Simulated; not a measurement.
# Zr5Zn3 (Zn on 38 % of the Zr sites, one arrangement): core-level shifts

What do XPS lines of Zr5Zn3 (Zn on 38 % of the Zr sites, one arrangement) look like, site by site?

Main program and level: unnamed code; DFT, PBEsol, plane-wave PAW, default files, scalar-relativistic.

## 1. Set-up

The cell holds 16 atoms: 10 Zr and 6 Zn. Cell: a = 7.268 Å, b = 7.268 Å, c = 7.894 Å, α = 115.1°, β = 64.9°, γ = 85.5°. It derives from Zr and Zn. How the cell was made: random alloy; site: Zr; solute: Zn; fraction 0.375; sites picked by the rule 'random', which a small cell need not show; lattice typed at the start.

## 2. Relaxation

Atoms near a foreign or missing neighbour move off the ideal sites, so they are relaxed first.

Contents of input.yaml:

```yaml
crystal:
  lattice:
    - [-4.6225775635, 2.6688464006, 4.9326575858]
    - [-4.6225775635, 2.6688464006, -4.9326575858]
    - [-3.0817183757, -5.3376928013, 4.9326575858]
  atoms:
    - { symbol: Zr, position: [0.875, 0.625, 0.75] }
    - { symbol: Zr, position: [0.375, 0.125, 0.75] }
    - { symbol: Zr, position: [0.25, 0.75, 0.5] }
    - { symbol: Zn, position: [0.75, 0.25, 0.5] }
    - { symbol: Zn, position: [0.625, 0.875, 0.25] }
    - { symbol: Zr, position: [0.125, 0.375, 0.25] }
    - { symbol: Zr, position: [0.5, 0.5, 0.0] }
    - { symbol: Zr, position: [0.0, 0.0, 0.0] }
    - { symbol: Zr, position: [0.3333333333, 0.3333333333, 0.5] }
    - { symbol: Zn, position: [0.8333333333, 0.8333333333, 0.5] }
    - { symbol: Zr, position: [0.7083333333, 0.4583333333, 0.25] }
    - { symbol: Zr, position: [0.2083333333, 0.9583333333, 0.25] }
    - { symbol: Zn, position: [0.0833333333, 0.5833333333, 0.0] }
    - { symbol: Zn, position: [0.5833333333, 0.0833333333, 0.0] }
    - { symbol: Zr, position: [0.9583333333, 0.2083333333, 0.75] }
    - { symbol: Zn, position: [0.4583333333, 0.7083333333, 0.75] }
kpoints:
  mp_grid: { grid: [4, 4, 4] }
scf:
  occupations: { method: fermi_dirac, width: 0.08 }
  n_extra_bands: 16
hamiltonian:
  xc: pbesol
  pseudopotentials: { kind: paw }
output:
  forces: true
relax:
  f_tol: 0.04
  max_steps: 35
  cell: {}
```

Command:

```sh
dft run input.yaml --threads 4 --pin off --max-ram 14336MiB --backend cpu --events-out ev --progress --plain --runs-dir out
```

Numbers of over 12 decimals in the logs are rounded to 6 here.

The log of the run:

```text
scf.n_extra_bands = 16 over 96 filled bands (N_el = 192.0): the run solves 112 bands
Engine: dft, x86_64-unknown-linux-gnu
Pseudopotentials: kind: paw
Pseudopotential: Zr, paw, valence charge 12, recommended cutoff 420 eV (normal), Zr.paw
Pseudopotential: Zn, paw, valence charge 12, recommended cutoff 420 eV (normal), Zn.paw
Functional definition: PBEsol
  exchange = pbesol_x
  correlation = pbesol_c
Crystal: 16 atoms, lattice volume = 324.554 Å³
Basis set: ecut = 420 eV, 6317 PW (Γ), exchange–correlation on 100×100×108 points (8 copies of the dense FFT grid, shifted against one another)
Bands: 112, of which v1, the nominal top of the filled ones, is band 96 counted from 1 (95 counted from 0)
Symmetry: 1 space group operations
Space group: P1 (ITA 1), of the structure as read, at distance tolerance 6.9e-5 Å
k-points: 36 of 64 (time reversal used)
Non-local potential: Zr, projectors of the file, l = 0: 3, l = 1: 2, l = 2: 2, l = 3: 2
Non-local potential: Zn, projectors of the file, l = 0: 2, l = 1: 2, l = 2: 3, l = 3: 1
PAW form: soft (Blöchl's): semilocal exchange-correlation on the pseudo side does not see the compensation charge
PAW frozen core: Zr, regenerated for the run's functional, and the local potential with it (the file was generated under x = pbe(κ = 0.804, μ = 0.219515), c = pbe(β = 0.066725))
PAW frozen core: Zn, regenerated for the run's functional, and the local potential with it (the file was generated under x = pbe(κ = 0.804, μ = 0.219515), c = pbe(β = 0.066725))
PAW one-centre angular grid: Zr, 590 points (default); XC on 64 Gauss nodes
PAW one-centre angular grid: Zn, 590 points (default); XC on 64 Gauss nodes
Initial density: superposition of atomic densities (neutral atoms: chi_scale 0, normalization atom), corrected by the library's trained network
Initial wavefunctions: pseudopotential atomic-orbital guess
Functional: x = pbesol(κ = 0.804, μ = 0.123457), c = pbesol(β = 0.046)
SCF iter   1: F=—  HF=-60972.481501 eV  |F-HF|=—  |Δ(HF+E_count)|=         —  Δρ=5.30e-3  dr2=1.43e-1  ethr=1.77e-3  ⟨swp⟩=7.4  Hψ=16954  notcnv=0
preconditioner: auto → Kerker (q_TF=auto, 2.500 Å⁻¹)  [metal: Δε(μ)=0.022 eV  Ē_g=5.632 eV  σ=0.080 eV  W_gap=0.07  n_scr=78 (ndim 8)  ℏωp=21.8 eV  f_vac=0.000  D(μ)=16.09/eV (n_scr^D=144)]
SCF iter   2: F=—  HF=-60972.472554 eV  |F-HF|=—  |Δ(HF+E_count)|=   8.95e-3  Δρ=2.60e-3  dr2=2.51e-2  ethr=7.44e-5  ⟨swp⟩=2.0  Hψ=6309  notcnv=0
SCF iter   3: F=—  HF=-60972.468776 eV  |F-HF|=—  |Δ(HF+E_count)|=   3.78e-3  Δρ=1.59e-3  dr2=9.51e-3  ethr=1.31e-5  ⟨swp⟩=2.0  Hψ=5122  notcnv=0
SCF iter   4: F=—  HF=-60972.467159 eV  |F-HF|=—  |Δ(HF+E_count)|=   1.62e-3  Δρ=6.94e-4  dr2=1.44e-3  ethr=4.95e-6  ⟨swp⟩=2.0  Hψ=6055  notcnv=0
SCF iter   5: F=—  HF=-60972.466807 eV  |F-HF|=—  |Δ(HF+E_count)|=   3.52e-4  Δρ=2.03e-4  dr2=1.21e-4  ethr=7.50e-7  ⟨swp⟩=2.0  Hψ=6037  notcnv=0
SCF iter   6: F=—  HF=-60972.466786 eV  |F-HF|=—  |Δ(HF+E_count)|=   2.08e-5  Δρ=5.82e-5  dr2=3.39e-5  ethr=6.30e-8  ⟨swp⟩=3.0  Hψ=8367  notcnv=0
SCF iter   7: F=—  HF=-60972.466631 eV  |F-HF|=—  |Δ(HF+E_count)|=   1.54e-4  Δρ=2.75e-5  dr2=2.95e-6  ethr=1.76e-8  ⟨swp⟩=2.0  Hψ=6028  notcnv=0
SCF iter   8: F=—  HF=-60972.466631 eV  |F-HF|=—  |Δ(HF+E_count)|=   5.48e-8  Δρ=1.88e-5  dr2=8.84e-7  ethr=1.54e-9  ⟨swp⟩=2.0  Hψ=6060  notcnv=0
SCF iter   9: F=—  HF=-60972.466631 eV  |F-HF|=—  |Δ(HF+E_count)|=   3.00e-7  Δρ=6.89e-6  dr2=2.30e-7  ethr=4.61e-10  ⟨swp⟩=2.0  Hψ=6025  notcnv=0
SCF iter  10: F=-60972.466631 eV  HF=-60972.466631 eV  |F-HF|=1.58e-8  |Δ(HF+E_count)|=   4.60e-8  Δρ=2.15e-6  dr2=2.35e-8  ethr=5.21e-11  ⟨swp⟩=4.0  Hψ=12811  notcnv=0
SCF 1 converged in 10 iterations: F = -60972.466631 eV  dr2 = 2.35e-8
  greatest PAW one-centre occupation: 0.997 electrons in one spin orbital (limit 2), on the Zr atom at site 2 (counted from 0), in its partial waves of l = 0
relax step   1: F+E_penalty+E_count = -60972.46663107 eV  Δ(F+E_penalty+E_count) = +0.000e0 eV  max|allowed force component| = 9.411e-1 eV/Å  Δτ_max = 0.0000 Å  P = -4.053 GPa  Ω = 324.554 Å³  (10 SCF iters, dr2 threshold 1.00e-7 eV, accepted)
Crystal: 16 atoms, lattice volume = 300.526 Å³
Basis set: ecut = 420 eV, 5863 PW (Γ), exchange–correlation on 100×100×108 points (8 copies of the dense FFT grid, shifted against one another)
Initial density: handed on by an earlier stage of this run
Initial wavefunctions: those handed on with the density
iter 1 solved again at ethr=1.92e-3 eV; its pass at ethr=3.10e-3 eV (dr2=3.68e0 eV) is discarded
SCF iter   1: F=—  HF=-60973.828306 eV  |F-HF|=—  |Δ(HF+E_count)|=         —  Δρ=1.95e-2  dr2=3.70e0  ethr=1.92e-3  ⟨swp⟩=1.0  Hψ=19521  notcnv=0
preconditioner: auto → Kerker (q_TF=auto, 2.532 Å⁻¹)  [metal: Δε(μ)=0.010 eV  Ē_g=13.367 eV  σ=0.080 eV  W_gap=0.03  n_scr=78 (ndim 8)  ℏωp=28.1 eV  f_vac=0.000  D(μ)=15.86/eV (n_scr^D=150)]
SCF iter   2: F=—  HF=-60973.427127 eV  |F-HF|=—  |Δ(HF+E_count)|=   4.01e-1  Δρ=7.18e-3  dr2=4.75e-1  ethr=1.92e-3  ⟨swp⟩=2.4  Hψ=5546  notcnv=0
SCF iter   3: F=—  HF=-60973.345480 eV  |F-HF|=—  |Δ(HF+E_count)|=   8.16e-2  Δρ=5.76e-3  dr2=1.63e-1  ethr=2.47e-4  ⟨swp⟩=2.0  Hψ=7230  notcnv=0
SCF iter   4: F=—  HF=-60973.307739 eV  |F-HF|=—  |Δ(HF+E_count)|=   3.77e-2  Δρ=2.40e-3  dr2=3.10e-2  ethr=8.49e-5  ⟨swp⟩=2.0  Hψ=6590  notcnv=0
SCF iter   5: F=—  HF=-60973.301461 eV  |F-HF|=—  |Δ(HF+E_count)|=   6.28e-3  Δρ=9.67e-4  dr2=2.81e-3  ethr=1.62e-5  ⟨swp⟩=2.0  Hψ=6053  notcnv=0
SCF iter   6: F=—  HF=-60973.301171 eV  |F-HF|=—  |Δ(HF+E_count)|=   2.91e-4  Δρ=3.06e-4  dr2=7.17e-4  ethr=1.46e-6  ⟨swp⟩=2.0  Hψ=4910  notcnv=0
SCF iter   7: F=—  HF=-60973.300919 eV  |F-HF|=—  |Δ(HF+E_count)|=   2.52e-4  Δρ=1.26e-4  dr2=3.26e-5  ethr=3.73e-7  ⟨swp⟩=2.0  Hψ=6058  notcnv=0
SCF iter   8: F=—  HF=-60973.300932 eV  |F-HF|=—  |Δ(HF+E_count)|=   1.37e-5  Δρ=1.16e-4  dr2=2.69e-5  ethr=1.70e-8  ⟨swp⟩=2.0  Hψ=6086  notcnv=0
SCF iter   9: F=—  HF=-60973.300921 eV  |F-HF|=—  |Δ(HF+E_count)|=   1.10e-5  Δρ=2.09e-5  dr2=2.26e-6  ethr=1.40e-8  ⟨swp⟩=2.0  Hψ=5394  notcnv=0
SCF iter  10: F=-60973.300920 eV  HF=-60973.300921 eV  |F-HF|=8.54e-7  |Δ(HF+E_count)|=   7.48e-7  Δρ=1.04e-5  dr2=9.40e-7  ethr=8.33e-10  ⟨swp⟩=4.0  Hψ=13273  notcnv=0
SCF 2 converged in 10 iterations: F = -60973.300920 eV  dr2 = 9.40e-7
relax step   2: F+E_penalty+E_count = -60973.30091969 eV  Δ(F+E_penalty+E_count) = -8.343e-1 eV  max|allowed force component| = 4.056e-1 eV/Å  Δτ_max = 0.1964 Å  P = +2.207 GPa  Ω = 300.526 Å³  energy of the carried Pulay correction = +4.967e-3 eV  (10 SCF iters, dr2 threshold 1.60e-6 eV, accepted)
[...]
relax step   7: F+E_penalty+E_count = -60973.81122246 eV  Δ(F+E_penalty+E_count) = -1.985e-2 eV  max|allowed force component| = 6.621e-2 eV/Å  Δτ_max = 0.0400 Å  P = +0.110 GPa  Ω = 306.421 Å³  energy of the carried Pulay correction = +3.714e-3 eV  (8 SCF iters, dr2 threshold 1.24e-6 eV, accepted)
relax step   8: F+E_penalty+E_count = -60973.81437439 eV  Δ(F+E_penalty+E_count) = -3.152e-3 eV  max|allowed force component| = 2.837e-2 eV/Å  Δτ_max = 0.0268 Å  P = -0.025 GPa  Ω = 306.767 Å³  energy of the carried Pulay correction = +3.641e-3 eV  (8 SCF iters, dr2 threshold 2.74e-7 eV, accepted)
relax step   9: F+E_penalty+E_count = -60973.81495313 eV  Δ(F+E_penalty+E_count) = -5.787e-4 eV  max|allowed force component| = 2.239e-2 eV/Å  Δτ_max = 0.0110 Å  P = +0.022 GPa  Ω = 306.639 Å³  energy of the carried Pulay correction = +3.668e-3 eV  (9 SCF iters, dr2 threshold 1.65e-8 eV, accepted)
relax step  10: F+E_penalty+E_count = -60973.81515864 eV  Δ(F+E_penalty+E_count) = -2.055e-4 eV  max|allowed force component| = 1.377e-2 eV/Å  Δτ_max = 0.0110 Å  P = -0.008 GPa  Ω = 306.727 Å³  energy of the carried Pulay correction = +3.649e-3 eV  (8 SCF iters, dr2 threshold 6.53e-9 eV, accepted)
Basis set: ecut = 420 eV, 5993 PW (Γ), exchange–correlation on 100×96×108 points (8 copies of the dense FFT grid, shifted against one another)
Initial wavefunctions: pseudopotential atomic-orbital guess (no wavefunctions were taken with the density)
iter 1 solved again at ethr=3.06e-6 eV; its pass at ethr=3.10e-3 eV (dr2=5.87e-3 eV) is discarded
SCF iter   1: F=—  HF=-60973.812500 eV  |F-HF|=—  |Δ(HF+E_count)|=         —  Δρ=2.19e-4  dr2=6.44e-6  ethr=3.06e-6  ⟨swp⟩=2.1  Hψ=24694  notcnv=0
eigensolver tolerance schedule: the retry pair's looser diagonalisation over-reported the residual by 910.25 of it (diagonalisation noise at 8.84 of the residual, at the tolerance the schedule requests for it); recorded, not acted on — ethr = c·dr2/N_el stays at c = 1.0e-1
preconditioner: auto → Kerker (q_TF=auto, 2.523 Å⁻¹)  [metal: Δε(μ)=0.006 eV  Ē_g=13.494 eV  σ=0.080 eV  W_gap=0.02  n_scr=78 (ndim 8)  ℏωp=27.8 eV  f_vac=0.000  D(μ)=14.71/eV (n_scr^D=132)]
SCF iter   2: F=—  HF=-60973.812346 eV  |F-HF|=—  |Δ(HF+E_count)|=   1.54e-4  Δρ=1.41e-4  dr2=1.47e-5  ethr=3.35e-9  ⟨swp⟩=2.1  Hψ=7392  notcnv=0
SCF iter   3: F=—  HF=-60973.812348 eV  |F-HF|=—  |Δ(HF+E_count)|=   2.08e-6  Δρ=4.64e-5  dr2=3.12e-7  ethr=3.35e-9  ⟨swp⟩=2.0  Hψ=5889  notcnv=0
SCF iter   4: F=—  HF=-60973.812348 eV  |F-HF|=—  |Δ(HF+E_count)|=   7.19e-7  Δρ=5.87e-6  dr2=2.50e-8  ethr=1.62e-10  ⟨swp⟩=2.0  Hψ=6067  notcnv=0
SCF iter   5: F=—  HF=-60973.812348 eV  |F-HF|=—  |Δ(HF+E_count)|=   1.26e-7  Δρ=3.19e-6  dr2=1.40e-8  ethr=1.30e-11  ⟨swp⟩=2.0  Hψ=6067  notcnv=0
SCF iter   6: F=—  HF=-60973.812348 eV  |F-HF|=—  |Δ(HF+E_count)|=   3.69e-9  Δρ=2.17e-6  dr2=2.38e-9  ethr=7.30e-12  ⟨swp⟩=2.0  Hψ=6041  notcnv=0
SCF iter   7: F=—  HF=-60973.812348 eV  |F-HF|=—  |Δ(HF+E_count)|=  3.86e-10  Δρ=5.15e-7  dr2=2.23e-10  ethr=1.24e-12  ⟨swp⟩=2.0  Hψ=5304  notcnv=0
SCF iter   8: F=-60973.812348 eV  HF=-60973.812348 eV  |F-HF|=2.18e-11  |Δ(HF+E_count)|=  5.82e-11  Δρ=8.17e-8  dr2=1.26e-11  ethr=1.00e-12  ⟨swp⟩=4.0  Hψ=12352  notcnv=0
SCF 11 converged in 8 iterations: F = -60973.812348 eV  dr2 = 1.26e-11
relax step  11: F+E_penalty+E_count = -60973.81234790 eV  Δ(F+E_penalty+E_count) = +2.811e-3 eV  max|allowed force component| = 1.373e-2 eV/Å  Δτ_max = 0.0000 Å  P = -0.010 GPa  Ω = 306.727 Å³  stress off target by 4.77e-2 GPa  SCF on the basis re-selected at this cell (its energy is not comparable with the rows above)  (8 SCF iters)
basis re-selected at this cell: Δ(F+E_penalty+E_count) = +2.811e-3 eV, ΔP = -0.003 GPa vs the last step (what re-selecting the basis moved, of the pressure what is left beyond the Pulay correction that the steps carried, after the strain that the cell walked since its last selection, with what the two solves' SCF thresholds leave and, on support functions, any second-order correction that the steps lacked; it is no measure of the basis error at this ecutwfc). The dense FFT grid was sized anew with the basis: this SCF ran on 50×48×54 points, the steps before it on 50×50×54, so part of this shift can come from that change (see relax.cell in the input reference). [rest of the remark cut]
SCF converged after 8 iterations
Free energy (F): -60973.812348 eV
Harris-Foulkes:  -60973.812348 eV  (|F-HF|=2.18e-11)
Internal energy: -60973.500882 eV  (E = F + TS)
E sigma→0 (E₀):  -60973.656615 eV
Entropy (-TS):   -0.311466 eV (-19.467 meV/atom)
Fermi energy:    13.610695 eV
--- Per-component energies (eV) ---
  E_band       = -481.618982
  E_kinetic    = 4130.774569
  E_local      = -15665.827320  (includes V_loc(G=0)·N_el)
  E_nonlocal   = 4476.296217
  E_hartree    = 5972.560483
  E_xc         = -2430.856071
  E_vxc        = -2234.031173  (∫ρ·V_xc dr)
  E_paw        = -39712.086670  (= ΣΔE_a)
  E_vpaw       = -3133.950369  (= ΣTr[D̂ρ^β])
  E_aug_tail   = -0.001894  (compensation charges beyond the density's cutoff)
  E_ewald      = -17750.801530
  E_core_change = 6.441334  (= ΣΔE_core)
  E_smearing   = -0.311466  (= −TS)
  E_closure    = 0.000000  (closes the sum)
  Σ components = -60973.812348   (vs F -60973.812348, Δ=0.00e0)
--- Forces (eV/Å), atoms counted from 1 ---
  atom   1  Zr    -0.00653043    -0.00071218     0.00097962
  atom   2  Zr     0.00708146     0.00279057     0.00088028
  atom   3  Zr    -0.00640745     0.00527254    -0.00857734
  atom   4  Zn    -0.00318665    -0.00527018     0.00104054
  atom   5  Zn    -0.00005405     0.00232238    -0.00159804
  atom   6  Zr     0.00039778     0.00898268     0.00293955
  atom   7  Zr    -0.01282943     0.00194097     0.00744937
  atom   8  Zr     0.00593769    -0.00156035    -0.00824988
  atom   9  Zr    -0.00073307     0.00149137    -0.00159040
  atom  10  Zn    -0.00092551    -0.00107798    -0.00163955
  atom  11  Zr     0.00532893    -0.00577987    -0.00215473
  atom  12  Zr     0.00389452    -0.00116451     0.00742175
  atom  13  Zn     0.00103928    -0.00025255     0.00202376
  atom  14  Zn    -0.00716529     0.00606712     0.00331883
  atom  15  Zr     0.01372983    -0.01187295    -0.00342501
  atom  16  Zn     0.00042190    -0.00117715     0.00118151
  max |Σ_I F_I| component: 4.79e-7 eV/Å
--- Stress (GPa, compression-positive) ---
       -0.001522       0.005843      -0.030537
        0.005843      -0.005178       0.006902
       -0.030537       0.006902      -0.024788
  P = ⅓ Tr σ = -0.0105 GPa (-0.105 kbar)
--- Relaxed structure (10 steps of the walk, 10 accepted, 1 SCFs on fresh bases) ---
  F+E_penalty+E_count = -60973.81234790 eV   max|allowed force component| = 1.373e-2 eV/Å   (the final SCF, on the basis selected at the relaxed cell)
  cell:  # Å, volume = 306.7265 Å³
    - [-4.825318, 2.763351, 4.798048]
    - [-4.739407, 2.519489, -4.585595]
    - [-3.141994, -5.006405, 4.586715]
  atoms:
    - { symbol: Zr, position: [0.817422, 0.663315, 0.764293] }
    - { symbol: Zr, position: [0.430618, 0.066053, 0.741038] }
    - { symbol: Zr, position: [0.236657, 0.760920, 0.515664] }
    - { symbol: Zn, position: [0.742667, 0.259502, 0.504084] }
    - { symbol: Zn, position: [0.626567, 0.891022, 0.257834] }
    - { symbol: Zr, position: [0.105727, 0.376333, 0.263387] }
    - { symbol: Zr, position: [0.477968, 0.478480, -0.0047332] }
    - { symbol: Zr, position: [-0.016221, -0.013093, 0.031046] }
    - { symbol: Zr, position: [0.329833, 0.337870, 0.515729] }
    - { symbol: Zn, position: [0.896202, 0.834856, 0.410125] }
    - { symbol: Zr, position: [0.705716, 0.507250, 0.273392] }
    - { symbol: Zr, position: [0.272738, 0.949132, 0.209565] }
    - { symbol: Zn, position: [0.081689, 0.555831, -0.027189] }
    - { symbol: Zn, position: [0.591311, 0.125351, 0.048204] }
    - { symbol: Zr, position: [0.938762, 0.198706, 0.748638] }
    - { symbol: Zn, position: [0.429010, 0.675139, 0.748923] }
```

It took 14 min on 4 threads of Intel Xeon at 2.50GHz (Skylake/Cascade Lake), shared host; peak memory 1.7 GiB; 45 min of CPU time.

Step by step:

```
step  energy less that of the first step (eV)  largest force component (eV/Å)  pressure (GPa)  volume (Å³)
   1                                   0.0000                          0.9411           -4.05       324.55
   2                                  -0.8343                          0.4056            2.21       300.53
   3                                  -1.0535                          0.2628           -0.55       308.38
   4                                  -1.2008                          0.1945           -0.25       307.54
   5                                  -1.3061                          0.1101            0.09       306.54
   6                                  -1.3247                          0.1407           -0.21       307.41
   7                                  -1.3446                          0.0662            0.11       306.42
   8                                  -1.3477                          0.0284           -0.02       306.77
   9                                  -1.3483                          0.0224            0.02       306.64
  10                                  -1.3485                          0.0138           -0.01       306.73
 11*                                  -1.3457                          0.0137           -0.01       306.73
```

Relaxation steps marked * repeat the geometry before them on a plane-wave basis chosen anew for their cell, so energy and pressure can jump there.

```
     cell as run  before   after  change
           a (Å)   7.268   7.344  +1.1 %
           b (Å)   7.268   7.060  -2.9 %
           c (Å)   7.894   7.482  -5.2 %
           α (°)  115.09  110.80  -3.7 %
           β (°)   64.91   64.87  -0.1 %
           γ (°)   85.48   81.31  -4.9 %
volume (Å³/atom)   20.28   19.17  -5.5 %
```

The atoms that moved most (Å, as changes of fractional coordinates times the final cell):

```
atom      dx      dy      dz  length
Zn10  -0.028   0.628  -0.118   0.639
 Zr2   0.039   0.050   0.496   0.500
Zr12  -0.140   0.357   0.166   0.418
 Zr1   0.051  -0.134  -0.386   0.412
Zn14  -0.389  -0.113   0.067   0.411
Zn16   0.302  -0.159   0.007   0.342
Zr11  -0.293  -0.001  -0.130   0.320
 Zr8   0.043  -0.233   0.125   0.268
```

This step gave:

* free energy: -60973.8123 eV
* energy at zero smearing: -60973.6566 eV
* smearing term TS: 0.3115 eV
* Fermi energy: 13.61 eV
* symmetry operations: 1
* pressure: -0.01050 GPa

The relaxation ends with a largest force component of 0.014 eV/Å and a pressure of -0.01 GPa.

(Part 1 of 3 ends here.)

[Logs are printed without paths, hosts, clocks, repeated set-up lines and the standing remarks that a program may print on its own settings, such as how far it seeks lower states.]

[Hosts, paths, dates, database ids (printed as entryN), source tags and the programs' standing remarks are cut or masked in the printed files.]

[Maps of the electrostatic potential energy from the program leave out the sawtooth potential of an applied field or a dipole correction, so their vacuum need not be flat; work functions include it.]
